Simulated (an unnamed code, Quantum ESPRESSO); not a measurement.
# Li(110), 5 layers: capacitance across a vacuum gap, part 2 of 5

How does the Fermi level of Li(110), 5 layers move as charge is added against a counter-electrode?

Quantum ESPRESSO 7.5; plane-wave DFT, PBE, GBRV ultrasoft pseudopotentials; geometry by the unnamed code with PAW datasets.

So far. Step 2 (Relaxation with the unnamed code): The relaxation lowers the energy by 2 meV an atom. Held were the atoms numbered 1, 2 and 3; the forces quoted are those on the free ones.

## 3. SCF with pw.x: charge -0.0258 e

ESM with bc3 puts vacuum below and a metal electrode at the cell's upper end, z = c/2, which holds the counter charge and sets the zero of potential. tot_charge counts missing electrons, so a negative value adds electrons. The energies and forces that the log prints for charged cells are not used here.

Level of this step: plane-wave DFT, PBE, GBRV ultrasoft pseudopotentials (Quantum ESPRESSO 7.5).

File q0.in:

```
&control
  prefix = 'q0'
  outdir = './out'
  pseudo_dir = './pseudo'
  calculation = 'scf'
  tprnfor = .true.
/
&system
  ibrav = 0
  nat = 5
  ntyp = 1
  ecutwfc = 40
  ecutrho = 200
  occupations = 'smearing'
  smearing = 'mv'
  degauss = 0.02
  assume_isolated = 'esm'
  esm_bc = 'bc3'
  tot_charge = -0.0258
/
&electrons
  conv_thr = 1e-08
  mixing_beta = 0.4
  electron_maxstep = 120
  mixing_mode = 'local-TF'
/
ATOMIC_SPECIES
  Li  6.9400  li_pbe_v1.4.uspp.F.UPF
CELL_PARAMETERS angstrom
  2.46780266630000 -1.74500000000000 0.00000000000000
  2.46780266630000 1.74500000000000 0.00000000000000
  0.00000000000000 0.00000000000000 24.87121066540000
ATOMIC_POSITIONS crystal
  Li  0.000000000000 0.000000000000 -0.093423532982
  Li  0.500000000000 0.500000000000 0.005799729518
  Li  0.000000000000 0.000000000000 0.105022992118
  Li  0.500000000000 0.500000000000 0.201368509784
  Li  0.000000000000 0.000000000000 0.294459182885
K_POINTS automatic
  8 8 1 0 0 0
```

Run with:

```
OMP_NUM_THREADS=1 mpirun -n 2 pw.x -nk 2 -in q0.in > q0.out
```

What it wrote:

```text
Program PWSCF v.7.5 starts
[citation notice left out]

     Parallel version (MPI & OpenMP), running on       2 processor cores
     Number of MPI processes:                 2
     Threads/MPI process:                     1

     MPI processes distributed on     1 nodes
[...]
Current dimensions of program PWSCF are:
     Max number of different atomic species (ntypx) = 10
     Max number of k-points (npk) =  40000
     Max angular momentum in pseudopotentials (lmaxx) =  4
     Message from routine setup:
     using ibrav=0 with symmetry is DISCOURAGED, use correct ibrav instead

     K-points division:     npool     =       2
     Subspace diagonalization in iterative solution of the eigenvalue problem:
     a serial algorithm will be used

     G-vector sticks info
     --------------------
     sticks:   dense  smooth     PW     G-vecs:    dense   smooth      PW
     Sum         483     395    129                68917    49455    9067

     Using Slab Decomposition

     bravais-lattice index     =            0
     lattice parameter (alat)  =       5.7116  a.u.
     unit-cell volume          =    1445.5376 (a.u.)^3
     number of atoms/cell      =            5
     number of atomic types    =            1
     number of electrons       =        15.03
     number of Kohn-Sham states=           12
     kinetic-energy cutoff     =      40.0000  Ry
     charge density cutoff     =     200.0000  Ry
     scf convergence threshold =      1.0E-08
     mixing beta               =       0.4000
     number of iterations used =            8  local-TF  mixing
     Exchange-correlation=  SLA  PW   PBX  PBC
                           (   1   4   3   4   0   0   0)

     Effective Screening Medium Method
     =================================
     Boundary Conditions: Vacuum-Slab-Metal
     total charge in unit cell        =  -0.0258
     grid points for fit at edges     =        4

     celldm(1)=   5.711562  celldm(2)=   0.000000  celldm(3)=   0.000000
     celldm(4)=   0.000000  celldm(5)=   0.000000  celldm(6)=   0.000000

     crystal axes: (cart. coord. in units of alat)
               a(1) = (   0.816497  -0.577350   0.000000 )
               a(2) = (   0.816497   0.577350   0.000000 )
               a(3) = (   0.000000   0.000000   8.228883 )

     reciprocal axes: (cart. coord. in units 2 pi/alat)
               b(1) = (  0.612372 -0.866025  0.000000 )
               b(2) = (  0.612372  0.866025 -0.000000 )
               b(3) = ( -0.000000  0.000000  0.121523 )

     PseudoPot. # 1 for Li read from file:
     ./pseudo/li_pbe_v1.4.uspp.F.UPF
     Pseudo is Ultrasoft, Zval =  3.0
     Generated by new atomic code, or converted to UPF format
     Using radial grid of  751 points,  5 beta functions with:
                l(1) =   0
                l(2) =   0
                l(3) =   0
                l(4) =   1
                l(5) =   1
     Q(r) pseudized with 10 coefficients,  rinner =    1.150   1.150   1.150

     atomic species   valence    mass     pseudopotential
     Li                3.00     6.94000     Li( 1.00)

      4 Sym. Ops. (no inversion) found

   Cartesian axes

     site n.     atom                  positions (alat units)
         1        Li     tau(   1) = (   0.0000000   0.0000000  -0.7687713  )
         2        Li     tau(   2) = (   0.8164966   0.0000000   0.0477253  )
         3        Li     tau(   3) = (   0.0000000   0.0000000   0.8642219  )
         4        Li     tau(   4) = (   0.8164966   0.0000000   1.6570378  )
         5        Li     tau(   5) = (   0.0000000   0.0000000   2.4230701  )

     number of k points=    21  Marzari-Vanderbilt smearing, width (Ry)=  0.0200
                       cart. coord. in units 2pi/alat
        k(    1) = (   0.0000000   0.0000000   0.0000000), wk =   0.0312500
        k(    2) = (   0.0765466   0.1082532   0.0000000), wk =   0.1250000
        k(    3) = (   0.1530931   0.2165064   0.0000000), wk =   0.1250000
        k(    4) = (   0.2296397   0.3247595   0.0000000), wk =   0.1250000
        k(    5) = (  -0.3061862  -0.4330127   0.0000000), wk =   0.0625000
        k(    6) = (   0.1530931   0.0000000   0.0000000), wk =   0.0625000
        k(    7) = (   0.2296397   0.1082532   0.0000000), wk =   0.1250000
        k(    8) = (   0.3061862   0.2165064   0.0000000), wk =   0.1250000
        k(    9) = (  -0.2296397  -0.5412659   0.0000000), wk =   0.1250000
        k(   10) = (  -0.1530931  -0.4330127   0.0000000), wk =   0.1250000
[...]
k(   21) = (  -0.6123724   0.0000000   0.0000000), wk =   0.0312500

     Dense  grid:    68917 G-vectors     FFT dimensions: (  25,  25, 216)

     Smooth grid:    49455 G-vectors     FFT dimensions: (  24,  24, 192)

     Initial potential from superposition of free atoms

     starting charge      12.7463, renormalised to      15.0258

     negative rho (up, down):  8.635E-05 0.000E+00
     Starting wfcs are   25 randomized atomic wfcs

     Self-consistent Calculation

     iteration #  1     ecut=    40.00 Ry     beta= 0.40
     Davidson diagonalization with overlap
     ethr =  1.00E-02,  avg # of iterations =  2.7

     negative rho (up, down):  8.471E-03 0.000E+00

     total energy              =     -72.51836298 Ry
     estimated scf accuracy    <       4.69349025 Ry

     iteration #  2     ecut=    40.00 Ry     beta= 0.40
[...]
negative rho (up, down):  1.223E-02 0.000E+00

[...]
total energy              =     -72.47053405 Ry
     estimated scf accuracy    <       0.46844571 Ry

     iteration #  3     ecut=    40.00 Ry     beta= 0.40
[...]
negative rho (up, down):  1.578E-02 0.000E+00

[...]
total energy              =     -72.40621865 Ry
     estimated scf accuracy    <       0.54122827 Ry

     iteration #  4     ecut=    40.00 Ry     beta= 0.40
[...]
negative rho (up, down):  2.983E-02 0.000E+00

[...]
total energy              =     -72.29755715 Ry
     estimated scf accuracy    <       0.17199450 Ry

     iteration #  5     ecut=    40.00 Ry     beta= 0.40
[...]
negative rho (up, down):  2.780E-02 0.000E+00

[...]
iteration #  9     ecut=    40.00 Ry     beta= 0.40
[...]
c_bands:  1 eigenvalues not converged
[...]
negative rho (up, down):  1.202E-02 0.000E+00

[...]
total energy              =     -72.32987932 Ry
     estimated scf accuracy    <       0.00638107 Ry

     iteration # 10     ecut=    40.00 Ry     beta= 0.40
[...]
negative rho (up, down):  6.873E-03 0.000E+00

[...]
total energy              =     -72.32847865 Ry
     estimated scf accuracy    <       0.00439680 Ry

     iteration # 11     ecut=    40.00 Ry     beta= 0.40
[...]
c_bands:  1 eigenvalues not converged
     c_bands:  1 eigenvalues not converged
     c_bands:  1 eigenvalues not converged
[...]
negative rho (up, down):  6.565E-03 0.000E+00

[...]
total energy              =     -72.32818738 Ry
     estimated scf accuracy    <       0.00129029 Ry

     iteration # 12     ecut=    40.00 Ry     beta= 0.40
[...]
c_bands:  1 eigenvalues not converged
     c_bands:  1 eigenvalues not converged
     c_bands:  1 eigenvalues not converged
     c_bands:  1 eigenvalues not converged
     c_bands:  1 eigenvalues not converged
     c_bands:  1 eigenvalues not converged
[...]
negative rho (up, down):  2.112E-03 0.000E+00

[...]
total energy              =     -72.32731427 Ry
     estimated scf accuracy    <       0.00189919 Ry

     iteration # 13     ecut=    40.00 Ry     beta= 0.40
[...]
c_bands:  1 eigenvalues not converged
     c_bands:  1 eigenvalues not converged
     c_bands:  1 eigenvalues not converged
     c_bands:  1 eigenvalues not converged
     c_bands:  1 eigenvalues not converged
     c_bands:  1 eigenvalues not converged
     c_bands:  1 eigenvalues not converged
     c_bands:  2 eigenvalues not converged
     c_bands:  1 eigenvalues not converged
[...]
negative rho (up, down):  9.325E-05 0.000E+00

[...]
total energy              =     -72.32742639 Ry
     estimated scf accuracy    <       0.00008537 Ry

     iteration # 14     ecut=    40.00 Ry     beta= 0.40
[...]
c_bands:  2 eigenvalues not converged
     c_bands:  2 eigenvalues not converged
     c_bands:  1 eigenvalues not converged
     c_bands:  1 eigenvalues not converged
     c_bands:  4 eigenvalues not converged
     c_bands:  2 eigenvalues not converged
     c_bands:  1 eigenvalues not converged
     c_bands:  2 eigenvalues not converged
     c_bands:  2 eigenvalues not converged
     c_bands:  2 eigenvalues not converged
     c_bands:  1 eigenvalues not converged
[...]
negative rho (up, down):  5.214E-06 0.000E+00

[...]
total energy              =     -72.32797503 Ry
     estimated scf accuracy    <       0.00008121 Ry

[...]
iteration # 18     ecut=    40.00 Ry     beta= 0.40
[...]
negative rho (up, down):  1.090E-07 0.000E+00

[...]
total energy              =     -72.32781613 Ry
     estimated scf accuracy    <       0.00000163 Ry

     iteration # 19     ecut=    40.00 Ry     beta= 0.40
[...]
c_bands:  1 eigenvalues not converged
     c_bands:  3 eigenvalues not converged
     c_bands:  1 eigenvalues not converged
[...]
negative rho (up, down):  2.724E-07 0.000E+00

[...]
total energy              =     -72.32783980 Ry
     estimated scf accuracy    <       0.00000794 Ry

     iteration # 20     ecut=    40.00 Ry     beta= 0.40
[...]
negative rho (up, down):  1.004E-08 0.000E+00

[...]
total energy              =     -72.32783616 Ry
     estimated scf accuracy    <       0.00000292 Ry

     iteration # 21     ecut=    40.00 Ry     beta= 0.40
[...]
negative rho (up, down):  1.772E-06 0.000E+00

[...]
total energy              =     -72.32792403 Ry
     estimated scf accuracy    <       0.00000235 Ry

     iteration # 22     ecut=    40.00 Ry     beta= 0.40
[...]
negative rho (up, down):  4.808E-06 0.000E+00

[...]
total energy              =     -72.32793452 Ry
     estimated scf accuracy    <       0.00000032 Ry

     iteration # 23     ecut=    40.00 Ry     beta= 0.40
[...]
negative rho (up, down):  2.883E-06 0.000E+00

[...]
total energy              =     -72.32793717 Ry
     estimated scf accuracy    <       0.00000005 Ry

     iteration # 24     ecut=    40.00 Ry     beta= 0.40
[...]
c_bands:  1 eigenvalues not converged
     c_bands:  1 eigenvalues not converged
[...]
negative rho (up, down):  3.290E-06 0.000E+00

[...]
total energy              =     -72.32793648 Ry
     estimated scf accuracy    <       0.00000005 Ry

     iteration # 25     ecut=    40.00 Ry     beta= 0.40
[...]
negative rho (up, down):  2.415E-06 0.000E+00

[...]
End of self-consistent calculation

          k = 0.0000 0.0000 0.0000 (  6185 PWs)   bands (ev):

   -48.7396 -48.6427 -48.3207 -48.2292 -48.2005  -5.1050  -4.7212  -3.9796
    -2.9866  -1.9661  -1.4054   0.6261

          k = 0.0765 0.1083 0.0000 (  6201 PWs)   bands (ev):

   -48.7385 -48.6415 -48.3196 -48.2279 -48.1994  -4.8880  -4.5038  -3.7598
    -2.7587  -1.7121  -1.1205   0.8878

          k = 0.1531 0.2165 0.0000 (  6176 PWs)   bands (ev):

   -48.7357 -48.6387 -48.3167 -48.2248 -48.1969  -4.2365  -3.8554  -3.1135
    -2.1037  -0.9905  -0.2681   1.5469

          k = 0.2296 0.3248 0.0000 (  6163 PWs)   bands (ev):

   -48.7329 -48.6358 -48.3138 -48.2218 -48.1944  -3.1563  -2.8030  -2.1235
    -1.2492  -0.3882   1.1234   1.2781

          k =-0.3062-0.4330 0.0000 (  6186 PWs)   bands (ev):

   -48.7317 -48.6347 -48.3126 -48.2205 -48.1934  -1.7310  -1.6685  -1.5792
    -1.4775  -1.3840   1.3533   1.6286

          k = 0.1531 0.0000 0.0000 (  6175 PWs)   bands (ev):

   -48.7376 -48.6407 -48.3187 -48.2271 -48.1986  -4.8151  -4.4288  -3.6808
    -2.6739  -1.6208  -1.0267   0.9834

[...]
the Fermi energy is    -1.6859 ev

!    total energy              =     -72.32793951 Ry
     estimated scf accuracy    <          2.0E-09 Ry
     smearing contrib. (-TS)   =      -0.00056525 Ry
     internal energy E=F+TS    =     -72.32737426 Ry

     The total energy is F=E-TS. E is the sum of the following terms:
     one-electron contribution =   -2794.22650130 Ry
     hartree contribution      =    1389.57619632 Ry
     xc contribution           =     -16.82456663 Ry
     ewald contribution        =    1349.14749735 Ry

     convergence has been achieved in  25 iterations

     Forces acting on atoms (cartesian axes, Ry/au):

     atom    1 type  1   force =     0.00000000    0.00000000    0.00348261
     atom    2 type  1   force =     0.00000000    0.00000000   -0.00215090
     atom    3 type  1   force =     0.00000000    0.00000000   -0.00173735
     atom    4 type  1   force =     0.00000000    0.00000000   -0.00035554
     atom    5 type  1   force =     0.00000000    0.00000000    0.00069760

     Total force =     0.004515     Total SCF correction =     0.000037

[...]
=------------------------------------------------------------------------------=
   JOB DONE.
=------------------------------------------------------------------------------=
[...]
```

Hardware: 2 MPI ranks of Arm Neoverse V2, shared host.

Read from the output:

| Quantity | Value |
| --- | --- |
| Fermi energy | -1.686 eV |
| slope of the potential below | -0.005122 eV/Å |
| vacuum line at the lower end of the cell, over the Fermi level | 3.302 eV |
| slope of the potential above | -0.5263 eV/Å |
| vacuum line at the upper end of the cell, over the Fermi level | 1.691 eV |

The potential energy, planar mean oscillates, so the rows of the table below give means over windows of 2.47 Å about each position, cut where the curve ends. Its maxima inside the range that stand out by 2 % of the span (Å: eV): -1.1: 1.84, 1.4: 1.89, 3.8: 1.75, 6.2: 1.53, 9.7: 2.86. Its minima: -2.4: -2.73, 0.1: -2.45, 2.6: -2.34, 5.1: -2.32, 7.4: -2.65.

Electrostatic potential energy of an electron; zero at the Fermi level. The potential energy, planar mean by z; means over each step:

```
 z (Å)  potential energy, planar mean (eV)
-11.21                                3.30
 -8.73                                3.29
 -6.26                                3.26
 -3.79                                1.58
 -1.32                              -0.251
  1.15                              -0.146
  3.62                              -0.245
  6.09                              -0.491
  8.56                                1.03
 11.03                                2.39
```

The run needed 25 iterations to bring the estimated error under 1e-08 Ry.

Inside the slab this potential holds the local part of the pseudopotentials, which can be repulsive at the nuclei; only its value in the vacuum has a meaning of its own.

Gauss's law asks for a slope of 180.95 q/A = -0.542 eV/Å in the gap; the run gives -0.526.

## 4. SCF with pw.x: charge -0.0129 e

The charge is stepped; where the run before has converged, its density is the start.

q1.in, as its differences from the input of step 3:

```diff
@@ -1,3 +1,3 @@
 &control
-  prefix = 'q0'
+  prefix = 'q1'
   outdir = './out'
@@ -18,3 +18,3 @@
   esm_bc = 'bc3'
-  tot_charge = -0.0258
+  tot_charge = -0.0129
 /
@@ -25,2 +25,3 @@
   mixing_mode = 'local-TF'
+  startingpot = 'file'
 /
```

Run with:

```
cp -r out/q0.save out/q1.save
OMP_NUM_THREADS=1 mpirun -n 2 pw.x -nk 2 -in q1.in > q1.out
```

What it wrote:

```text
[banner, memory and clock lines left out]
Program PWSCF v.7.5 starts
[...]
Message from routine setup:
[...]
number of electrons       =        15.01
     number of Kohn-Sham states=           12
     kinetic-energy cutoff     =      40.0000  Ry
     charge density cutoff     =     200.0000  Ry
[...]
number of k points=    21  Marzari-Vanderbilt smearing, width (Ry)=  0.0200
[...]
Dense  grid:    68917 G-vectors     FFT dimensions: (  25,  25, 216)
[...]
The initial density is read from file :
[...]
negative rho (up, down):  2.413E-06 0.000E+00
     Starting wfcs are   25 randomized atomic wfcs
[...]
negative rho (up, down):  3.565E-04 0.000E+00
[...]
estimated scf accuracy    <       0.87504380 Ry
[...]
negative rho (up, down):  2.207E-04 0.000E+00
[...]
estimated scf accuracy    <       0.11404197 Ry
[...]
negative rho (up, down):  1.176E-08 0.000E+00
[...]
estimated scf accuracy    <       0.02300233 Ry
[...]
estimated scf accuracy    <       0.00438560 Ry
[...]
estimated scf accuracy    <       0.00172438 Ry
[...]
estimated scf accuracy    <       0.00094254 Ry
[...]
estimated scf accuracy    <       0.00025091 Ry
[...]
estimated scf accuracy    <       0.00080560 Ry
[...]
estimated scf accuracy    <       0.00060763 Ry
[...]
estimated scf accuracy    <       0.00019123 Ry
[...]
negative rho (up, down):  2.884E-07 0.000E+00
[...]
estimated scf accuracy    <       0.00001045 Ry
[...]
negative rho (up, down):  9.301E-07 0.000E+00
[...]
estimated scf accuracy    <       0.00000165 Ry
[...]
negative rho (up, down):  2.045E-07 0.000E+00
[...]
estimated scf accuracy    <       0.00000202 Ry
[...]
negative rho (up, down):  3.925E-05 0.000E+00
[...]
estimated scf accuracy    <       0.00000096 Ry
[...]
negative rho (up, down):  2.186E-05 0.000E+00
[...]
estimated scf accuracy    <       0.00000818 Ry
[...]
negative rho (up, down):  1.046E-05 0.000E+00
[...]
estimated scf accuracy    <       0.00000221 Ry
[...]
negative rho (up, down):  3.332E-06 0.000E+00
[...]
estimated scf accuracy    <       0.00000126 Ry
[...]
negative rho (up, down):  3.080E-06 0.000E+00
[...]
estimated scf accuracy    <       0.00000004 Ry
[...]
negative rho (up, down):  3.573E-06 0.000E+00
[...]
the Fermi energy is    -2.4045 ev
!    total energy              =     -72.32506059 Ry
     estimated scf accuracy    <          1.0E-08 Ry
     smearing contrib. (-TS)   =      -0.00056074 Ry
     internal energy E=F+TS    =     -72.32449985 Ry
[...]
one-electron contribution =   -2793.43130869 Ry
     hartree contribution      =    1388.78112083 Ry
     xc contribution           =     -16.82180934 Ry
     ewald contribution        =    1349.14749735 Ry
     convergence has been achieved in  19 iterations
[...]
Total force =     0.004479     Total SCF correction =     0.000112
[...]
```

Read from the output:

| Item | Value |
| --- | --- |
| Fermi energy | -2.405 eV |
| vacuum line at the lower end of the cell, over the Fermi level | 3.282 eV |
| slope of the potential above | -0.2618 eV/Å |
| vacuum line at the upper end of the cell, over the Fermi level | 2.408 eV |

The electrode's potential over the Fermi level goes from 1.691 to 2.408 eV, the far face's from 3.302 to 3.282 eV.

(Continued in part 3 of 5.)

[Logs are printed without paths, hosts, clocks, repeated set-up lines and the standing remarks that a program may print on its own settings, such as how far it seeks lower states.]

[Hosts, paths, dates, database ids (printed as entryN), source tags and the programs' standing remarks are cut or masked in the printed files.]

[Maps of the electrostatic potential energy from the unnamed code leave out the sawtooth potential of an applied field or a dipole correction, so their vacuum need not be flat; planar profiles and work functions include it.]
